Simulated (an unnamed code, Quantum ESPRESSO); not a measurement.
## YBe3 (Fm-3m): faulty phonon inputs

Wanted: the program's answer to mistakes in the inputs for YBe3 (Fm-3m).

Main program and level: Quantum ESPRESSO 7.5; DFT PBE, scalar-relativistic, plane waves, PseudoDojo norm-conserving pseudopotentials.

This is a report of a sequence of runs, with most program output left out.

The structure was built from a prototype and need not be the compound's stable phase.

## 1. The structure

It takes space group Fm-3m (No. 225, cubic). The conventional cell has a = 6.009 Å, b = 6.009 Å, c = 6.009 Å, α = 90.00°, β = 90.00°, γ = 90.00°. Nearest to Y lie 8 Be at 2.60 Å. Nearest to Be lie 8 Be at 2.60 Å. Nearest to Be lie 4 Be at 2.60 Å and 4 Y at 2.60 Å. Farther neighbours are not listed.

Structure file:

```cif
data_structure
_symmetry_space_group_name_H-M 'Fm-3m'
_symmetry_Int_Tables_number 225
_cell_length_a 6.0087
_cell_length_b 6.0087
_cell_length_c 6.0087
_cell_angle_alpha 90.000
_cell_angle_beta 90.000
_cell_angle_gamma 90.000
_cell_volume 216.94
loop_
_atom_site_label
_atom_site_type_symbol
_atom_site_symmetry_multiplicity
_atom_site_Wyckoff_symbol
_atom_site_fract_x
_atom_site_fract_y
_atom_site_fract_z
_atom_site_occupancy
Y1 Y 4 a 0.00000 0.00000 0.00000 1
Be1 Be 4 b 0.00000 0.50000 0.00000 1
Be2 Be 8 c 0.75000 0.25000 0.75000 1
```

## 2. Self-consistent run for the response

The response is built on this ground state, so it is converged far tighter than an energy would need. Occupations are smeared.

scf.in

```
&control
   calculation = 'scf'
   prefix = 'x'
   outdir = './tmp'
   pseudo_dir = './pseudo'
   tprnfor = .true.
   tstress = .true.
/
&system
   ibrav = 2
   celldm(1) = 11.35473809
   nat = 4
   ntyp = 2
   ecutwfc = 76.0
   occupations = 'smearing'
   smearing = 'mv'
   degauss = 0.02
/
&electrons
   conv_thr = 1.0d-12
   mixing_beta = 0.7
   electron_maxstep = 100
/
ATOMIC_SPECIES
 Y      88.9058  Y.upf
 Be      9.0122  Be.upf
ATOMIC_POSITIONS crystal
 Y      0.000000000   0.000000000   0.000000000
 Be     0.500000000   0.500000000   0.500000000
 Be     0.750000000   0.750000000   0.750000000
 Be     0.250000000   0.250000000   0.250000000
K_POINTS automatic
 10 10 10 0 0 0
```

Run with:

```console
$ OMP_NUM_THREADS=1 mpirun -n 4 pw.x -nk 4 -in scf.in > scf.out
```

It took 16 s on 4 MPI ranks of Arm Neoverse V2, shared host; 63 s of CPU time.

Numbers from this step:

```
volume per atom   : 13.56 Å³
pressure          : -0.071 GPa
gap on the k-mesh : 0 eV
```

The cell stands at -0.071 GPa, close enough for phonons.

## 3. Zone-centre response

At q = 0 one unit cell holds all displacements; symmetry groups them into irreducible representations that are solved one by one. With smeared occupations no response to a homogeneous field can be asked.

ph.in

```
phonons
&inputph
   prefix = 'x'
   outdir = './tmp'
   fildyn = 'g.dyn'
   tr2_ph = 1.0d-18
   alpha_mix(1) = 0.4
   nmix_ph = 8
/
0.000000000000 0.000000000000 0.000000000000
```

Run with:

```console
$ OMP_NUM_THREADS=1 mpirun -n 4 ph.x -nk 4 -in ph.in > ph.out
```

The job ended after 8.2 min (4 MPI ranks; 33 min of CPU time).

This step gave:

```
largest acoustic frequency at the zone centre before the sum rule : 8.88 cm⁻¹
highest optical zone-centre mode (no LO-TO term)                  : 470.6 cm⁻¹
lowest optical zone-centre mode                                   : 314.9 cm⁻¹
```

The acoustic modes at Γ come out as far as 8.9 cm⁻¹ from zero, where they should vanish, a small numerical error.

## 4. Response at one wavevector: a misspelt key

A fault is put into the input on purpose.

It starts from a fresh copy of the ground state of step 2.

ph.in

```
phonons
&inputph
   prefix = 'x'
   outdir = './tmp'
   fildyn = 'b.dyn'
   tr2_ph = 1.0d-18
   alpha_mix(1) = 0.4
   nmix_ph = 8
   tr2ph = 1.0d-14
/
-1.000000000097 0.000000000000 0.000000000000
```

Wall time 0.5 s (4 MPI ranks).

The program refused the input: “Error in routine read_namelists (1): bad line in namelist &inputph: " tr2ph = 1.0d-14" (error could be in the previous line)”.

The fault: a misspelt key.

The parser knows a fixed set of names; the spelling has to be mended.

## 5. Response at one wavevector: no wavevector line

It starts from a fresh copy of the ground state of step 2.

Changes to ph.in since step 4:

```diff
@@ -8,4 +8,2 @@
    nmix_ph = 8
-   tr2ph = 1.0d-14
 /
--1.000000000097 0.000000000000 0.000000000000
```

The job ended after 0.5 s (4 MPI ranks).

The program refused the input: “Error in routine phq_readin (1): reading xq”.

The fault: no wavevector line.

Without ldisp the wavevector has to follow the namelist.

## 6. Summary of results

```
A misspelt key (ph.x)     : refused: Error in routine read_namelists (1): bad line in namelist &inputph: " tr2ph = 1.0d-14" (error could be in the previous line)
No wavevector line (ph.x) : refused: Error in routine phq_readin (1): reading xq
```

What this shows: An error message ends the chain for a misspelt key and no wavevector line.

[Host names and launcher messages were left out of these logs when they were recorded.]

[Logs are printed without paths, hosts, clocks, repeated set-up lines and the standing remarks that a program may print on its own settings, such as how far it seeks lower states.]

[Hosts, paths, dates, database ids (printed as entryN), source tags and the programs' standing remarks are cut or masked in the printed files.]
